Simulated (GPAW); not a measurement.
Two runs on BAs (honeycomb bilayer).

The cell holds 4 atoms: 2 B and 2 As. Cell: a = 3.345 Å, b = 3.345 Å, c = 14.600 Å, α = 90.0°, β = 90.0°, γ = 120.0°. It derives from BAs. Vacuum lies along c.

```xyz
4
Lattice="3.3453 0.0000 0.0000 -1.6727 2.8972 0.0000 0.0000 0.0000 14.6000" Properties=species:S:1:pos:R:3
B     0.0000    1.9314    5.1639
As    1.6727    0.9657    5.1716
B     0.0000    1.9314    9.4361
As    1.6727    0.9657    9.4284
```

The structure was relaxed with LDA. The runs that relaxed it are not among those shown.

The first (GPAW, one-shot HSE06 on LDA, PAW, 12×12×1 mesh, static) moved the gap on the mesh from 0.17 eV to 0.46 eV.

**Question.** What gap does the second give (GPAW, one-shot PBE0 on LDA, PAW, 12×12×1 mesh, static)?

0.94 eV, that is +0.48 eV from the first. A hybrid holds a fixed share of exchange, and no screening is computed.

Wall times in the study that this comes from, which may hold more runs than are used here (GPAW, BAs, 4 atoms, k-mesh 12×12×1, cutoff 600 eV):

| run | level | hardware | wall time |
| --- | --- | --- | --- |
| SCF | LDA | 8 MPI ranks of Arm Neoverse V1, shared host | 24 s |
| hybrid levels | HSE06 on LDA | 8 MPI ranks of Arm Neoverse V1, shared host | 8.2 s |
| hybrid levels | PBE0 on LDA | 8 MPI ranks of Arm Neoverse V1, overloaded host | 18 s |

Each time is that of one step. Some steps read the files of earlier runs, which need not all be listed here.

[Paths, hosts, dates, memory and timing lines, banners, echoed tables and standing remarks are left out of the program output.]

[Logs are printed without paths, hosts, clocks, repeated set-up lines and the standing remarks that a program may print on its own settings, such as how far it seeks lower states.]

[Runs of the session that timed out or met a known fault of the program may be left out.]

[Hosts, paths, dates, database ids (printed as entryN), source tags and the programs' standing remarks are cut or masked in the printed files.]
